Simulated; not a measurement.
# Scatterers in a linear W chain, part 4 of 4

Which defect blocks the current most, and in which spin?

DFT LDA, plane waves, PAW; relaxation of a chain's period (the session's first sound run).

So far, absolute moment (μB): step 4 (relaxing the junction, 14 atoms) 5.08; step 5 (transmission, other starting moments, k-mesh 1×1×5) 5.13. Also conductance of the junction (G₀): step 5 0.325.

**7. Relaxation of the scattering region, 13 atoms**

This step: DFT LDA, plane waves, PAW; relaxation of a junction in a chain, ends held.

System of this step: linear W chain, O placed at the side, bridge site. The cell holds 13 atoms: 12 W and 1 O. Cell: a = 7.500 Å, b = 7.500 Å, c = 26.882 Å, α = 90.0°, β = 90.0°, γ = 90.0°. Regions: held atoms, 7 atoms (7 W); free atoms, 6 atoms (5 W and 1 O). Vacuum lies along a and b. The structure's axis is c.

6 atoms at the defect are free to relax, while 7 stay where the perfect chain has them, so that the ends still repeat as a lead.

input.yaml reads:

```yaml
crystal:
  lattice:
    - [7.5, 0.0, 0.0]
    - [0.0, 7.5, 0.0]
    - [0.0, 0.0, 26.8821653445]
  atoms:
    - { symbol: W, position: [0.5, 0.5, 0.0] }
    - { symbol: W, position: [0.5, 0.5, 0.083333333] }
    - { symbol: W, position: [0.5, 0.5, 0.166666667] }
    - { symbol: W, position: [0.5, 0.5, 0.25] }
    - { symbol: W, position: [0.5, 0.5, 0.333333333] }
    - { symbol: W, position: [0.5, 0.5, 0.416666667] }
    - { symbol: W, position: [0.5, 0.5, 0.5] }
    - { symbol: W, position: [0.5, 0.5, 0.583333333] }
    - { symbol: W, position: [0.5, 0.5, 0.666666667] }
    - { symbol: W, position: [0.5, 0.5, 0.75] }
    - { symbol: W, position: [0.5, 0.5, 0.833333333] }
    - { symbol: W, position: [0.5, 0.5, 0.916666667] }
    - { symbol: O, position: [0.5, 0.715873667, 0.556044592], spin: 0.3 }
magnetization:
  spin_polarized: true
kpoints:
  mp_grid: { grid: [1, 1, 3] }
scf:
  occupations: { method: fermi_dirac, width: 0.05 }
hamiltonian:
  xc: lda
relax:
  constraints: [{ sites: [0, 1, 2, 3, 9, 10, 11] }]
  f_tol: 0.03
  max_steps: 40
```

Started as:

```bash
dft run input.yaml --threads 4 --pin off --max-ram 8192MiB --backend cpu --events-out ev --progress --plain --runs-dir out
```

Numbers of over 12 decimals in the logs are rounded to 6 here.

The program printed:

```text
Engine: dft, x86_64-unknown-linux-gnu
Pseudopotentials: kind: paw
Pseudopotential: W, paw, valence charge 14, recommended cutoff 420 eV (normal), W.paw
Pseudopotential: O, paw, valence charge 6, recommended cutoff 420 eV (normal), O.paw
Functional definition: SPW92
  exchange = slater_x
  correlation = pw_c
Crystal: 13 atoms, lattice volume = 1512.122 Å³
Basis set: ecut = 420 eV, 29593 PW (Γ)
Bands: 105, of which v1, the nominal top of the filled ones, is band 87 counted from 1 (86 counted from 0)
Symmetry: 2 space group operations
Space group: Pm (ITA 6), of the structure as read, at distance tolerance 1.1e-4 Å
Magnetic group: BNS 6.18 (UNI 25), of the structure as read, at distance tolerance 1.1e-4 Å
k-points: 2 of 3 (time reversal used)
Non-local potential: W, projectors of the file, l = 0: 3, l = 1: 2, l = 2: 2, l = 3: 1
Non-local potential: O, projectors of the file, l = 0: 2, l = 1: 2, l = 2: 1
PAW form: soft (Blöchl's): semilocal exchange-correlation on the pseudo side does not see the compensation charge
PAW frozen core: W, regenerated for the run's functional, and the local potential with it (the file was generated under x = pbe(κ = 0.804, μ = 0.219515), c = pbe(β = 0.066725))
PAW frozen core: O, regenerated for the run's functional, and the local potential with it (the file was generated under x = pbe(κ = 0.804, μ = 0.219515), c = pbe(β = 0.066725))
PAW one-centre angular grid: W, 590 points (default); XC on 64 Gauss nodes
PAW one-centre angular grid: O, 110 points (default); XC on 64 Gauss nodes
Initial density: superposition of atomic densities (neutral atoms: chi_scale 0, normalization atom)
Starting moments: Σ|m| = 0.3 μB on 1 of 13 sites
Initial wavefunctions: pseudopotential atomic-orbital guess
Functional: x = slater, c = lda
SCF iter   1: F=—  HF=-122046.866540 eV  |F-HF|=—  |Δ(HF+E_count)|=         —  Δρ=1.77e-2 (↑1.70e-2 ↓1.77e-2)  dr2=2.91e1  dr2_m=3.88e-2  M=0.050 μB ∫|m|=0.140 μB  β_m=0.30  ethr=3.10e-3  ⟨swp⟩=7.5  Hψ=1699  notcnv=0
Mixer restart at iter 1: flushing history
preconditioner: auto → LDOS  [metal: Δε(μ)=0.025 eV  Ē_g=3.266 eV  σ=0.050 eV  W_gap=0.12  n_scr=180 (ndim 8)  ℏωp=8.3 eV  f_vac=0.607  D(μ)=28.43/eV (n_scr^D=154)]
spin=Collinear: LDOS preconditioning applied to the charge; magnetization (m = ρ↑ − ρ↓) channel mixes plain (no charge-response kernel on spin).
SCF iter   2: F=—  HF=-122042.243482 eV  |F-HF|=—  |Δ(HF+E_count)|=    4.62e0  Δρ=8.99e-3 (↑8.58e-3 ↓8.99e-3)  dr2=9.69e0  dr2_m=2.41e-2  M=0.044 μB ∫|m|=0.123 μB  β_m=0.45  ethr=3.10e-3  ⟨swp⟩=3.0  Hψ=746  notcnv=0
[...]
spin=Collinear: LDOS preconditioning applied to the charge; magnetization (m = ρ↑ − ρ↓) channel mixes plain (no charge-response kernel on spin).
Step cancelled. What follows is not a result of the run: it is the report of the last solve that finished, which converged after 43 SCF iterations.
Magnetization: -0.8391 μB (86.5805 up, 87.4195 down)
Absolute magnetization: 4.6259 μB (∫|ρ↑−ρ↓|, with the PAW one-centre terms)
Spin contamination: 0.7014 ħ² per cell (⟨S²⟩ above its minimum at these occupations)
Per-site moments (μB) at R_I (Å): [(0.090624, 0.924074), (0.090428, 0.924074), (-0.270992, 0.924074), (0.283415, 0.920798), (-0.586404, 0.920798), (0.128412, 0.855969), (-0.156397, 0.853458), (-0.021803, 0.785878), (0.045640, 0.891924), (-0.104479, 0.924074), (0.293329, 0.924074), (-0.192803, 0.924074), (0.00792634, 0.785878)]
Free energy (F): -122043.342030 eV
Harris-Foulkes:  -122043.342030 eV  (|F-HF|=1.63e-8)
Internal energy: -122043.202520 eV  (E = F + TS)
E sigma→0 (E₀):  -122043.272275 eV
Entropy (-TS):   -0.139509 eV (-10.731 meV/atom)
Fermi energy:    -1.231848 eV
--- Per-component energies (eV) ---
  E_band       = -4891.251538
  E_kinetic    = 5541.187367
  E_local      = -36655.669492  (includes V_loc(G=0)·N_el)
  E_nonlocal   = 200.412106
  E_hartree    = 15256.898288
  E_xc         = -3185.917103
  E_vxc        = -2874.377897  (∫ρ·V_xc dr)
  E_paw        = -99880.485169  (= ΣΔE_a)
  E_vpaw       = -1616.600835  (= ΣTr[D̂ρ^β])
  E_aug_tail   = 0.001671  (compensation charges beyond the density's cutoff)
  E_ewald      = -3323.124945
  E_core_change = 3.494757  (= ΣΔE_core)
  E_smearing   = -0.139509  (= −TS)
  E_closure    = -0.000000  (closes the sum)
  Σ components = -122043.342030   (vs F -122043.342030, Δ=0.00e0)
--- Forces (eV/Å), atoms counted from 1 ---
  atom   1  W      0.00000000     0.12458558    -0.17954380
  atom   2  W      0.00000000    -0.03651051     0.47030580
  atom   3  W      0.00000000     0.32008492    -1.24271071
  atom   4  W      0.00000000    -0.26435679     2.89276042
  atom   5  W      0.00000000    -0.12466372    -0.40395893
  atom   6  W      0.00000000     0.12086107     0.37079463
  atom   7  W      0.00000000    -0.09705047     0.02583142
  atom   8  W      0.00000000    -1.11634967    -0.71054513
  atom   9  W      0.00000000     1.70735557     0.53787286
  atom  10  W      0.00000000    -1.19330747    -1.92416644
  atom  11  W      0.00000000     0.48573465    -0.11812646
  atom  12  W      0.00000000    -0.05294512     0.17168138
  atom  13  O      0.00000000     0.12652281     0.10978445
  max |Σ_I F_I| component: 3.92e-5 eV/Å
--- Band table (eV) ---
  k-point 0 ↑: bands = [... 83 lower, -1.4376, -1.4199, -1.3599, -1.2931, -1.0546, -0.9490, -0.8797, -0.7839, ... 14 higher]
  k-point 1 ↑: bands = [... 83 lower, -1.4598, -1.3951, -1.3140, -1.2796, -1.0036, -0.9709, -0.8782, -0.8283, ... 14 higher]
  k-point 0 ↓: bands = [... 83 lower, -1.5151, -1.4540, -1.4270, -1.3368, -1.2678, -1.0089, -0.9432, -0.8713, ... 14 higher]
  k-point 1 ↓: bands = [... 83 lower, -1.5094, -1.4424, -1.4110, -1.2925, -1.2544, -1.0350, -0.9464, -0.8950, ... 14 higher]
End of that report.
Error: SIGTERM received: cancelled by the caller after 1 completed SCF iterations
[key lines of the parts left out:]
The SCF converged. Along the directions that its mixing steps explored, a Ritz value of the dielectric operator 1 − χ₀K read negative at each of the l
```

Run time: 53 min. Hardware: 4 threads of AMD EPYC 7571, shared host; peak memory 3.2 GiB.

The run was cut off at its time limit.

The program's message: “Error: SIGTERM received: cancelled by the caller after 1 completed SCF iterations”

**8. Results**

```json
{
  "conductance of the perfect wire": "6.00 G₀",
  "conductance, CN set into the chain": "0.325 G₀ (one error term of 64 %, so a rough value at best)",
  "thermopower, CN set into the chain": "-19.3 μV/K (rough, as the conductance is)"
}
```

**Reading.** Summed over the computed window, 15 % of the lead's open channels pass the defect; the conductance at 300 K is 0.325 G₀. With CN set into the chain, 5 % of the conductance of that run's own lead (6.00 G₀) is left, so it blocks most of the current. Transport is coherent and elastic here: the atoms are frozen, so scattering by vibrations plays no part. The free region is short: held atoms still bear up to 2.6 eV/Å after a relaxation, and in that cell it isn't centred on the defect. Spin-orbit coupling is left out, which matters for the bands of heavy atoms. No search over magnetic orders was made; another may lie lower. In 1 run the program finds the step of the lead's Hamiltonian too large, so longer leads may change the transmission. One term of the program's error estimate for a conductance, of a junction or of the perfect wire, reaches 64 % in this session. The lead's cell of one atom keeps the chain straight and evenly spaced; a zigzag or dimerised form may lie lower.

[Logs are printed without paths, hosts, clocks, repeated set-up lines and the standing remarks that a program may print on its own settings, such as how far it seeks lower states.]

[Hosts, paths, dates, database ids (printed as entryN), source tags and the programs' standing remarks are cut or masked in the printed files.]
